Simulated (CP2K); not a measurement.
Oxetane has these distinct C atoms: C1 (bonded to 2 C and 2 H) and C2 (bonded to C, O and 2 H).

```xyz
10

C    -0.0863    0.6317   -0.4794
C     1.0749   -0.1964    0.1062
O     0.1511   -1.0505    0.8564
C    -1.0015   -0.3341    0.2987
H    -0.1258    1.6741   -0.1450
H    -0.1865    0.6016   -1.5697
H     1.6598   -0.7803   -0.6217
H     1.7624    0.3400    0.7782
H    -1.6199    0.1136    1.0920
H    -1.6281   -0.9997   -0.3158
```

Their partial C K spectra (CP2K XAS_TDP, all-electron GAPW, PBEh(45%), aug-cc-pVDZ, TDA, GW2X-corrected core level, no relativity) are given in random order, each times the number of alike atoms.

Gaussian full width 0.5 eV, oscillator strength per eV, alike atoms added, rows of zeros left out:

```csv
E (eV),curve 1,curve 2
289.75,0.000,0.004
290.00,0.000,0.015
290.25,0.004,0.029
290.50,0.044,0.052
290.75,0.137,0.044
291.00,0.109,0.014
291.25,0.037,0.002
291.50,0.036,0.005
291.75,0.064,0.009
292.00,0.074,0.019
292.25,0.030,0.048
292.50,0.007,0.056
292.75,0.011,0.033
293.00,0.036,0.025
293.25,0.080,0.027
293.50,0.081,0.022
293.75,0.034,0.007
294.00,0.054,0.002
294.25,0.098,0.007
294.50,0.087,0.024
294.75,0.049,0.027
295.00,0.023,0.010
295.25,0.019,0.004
295.50,0.030,0.012
295.75,0.045,0.015
296.00,0.032,0.006
296.25,0.011,0.007
296.50,0.018,0.012
296.75,0.032,0.006
297.00,0.025,0.012
297.25,0.017,0.032
297.50,0.018,0.022
297.75,0.017,0.005
298.00,0.005,0.004
298.25,0.001,0.003
```

**Question.** Which curve belongs to which atom?

Curve 1: C2 (bonded to C, O and 2 H), leading line at 290.83 eV (f = 0.039 an atom), ionisation energy 293.46 eV, term value 2.63 eV. Curve 2: C1 (bonded to 2 C and 2 H), leading line at 290.10 eV (f = 0.008 an atom), ionisation energy 292.22 eV, term value 2.12 eV. The leading line of an atom is its first one with 35 % of the strongest within 2.5 eV of its lowest line over the strength cut. A line lies at the core ionisation energy, which rises as an atom loses charge to its neighbours or to a π system, less the term value, which is large for a low π* or σ* orbital with weight on that atom.

Measured cost: 16 s on 2 threads of Arm Neoverse V2, shared host (CP2K, core-level spectrum, PBEh(45%), all-electron, C3H6O, 10 atoms, basis aug-cc-pVDZ).

[Banner, clock and machine lines of the logs are left out without a mark of their own.]

[Logs are printed without paths, hosts, clocks, repeated set-up lines and the standing remarks that a program may print on its own settings, such as how far it seeks lower states.]

[Hosts, paths, dates, database ids (printed as entryN), source tags and the programs' standing remarks are cut or masked in the printed files.]
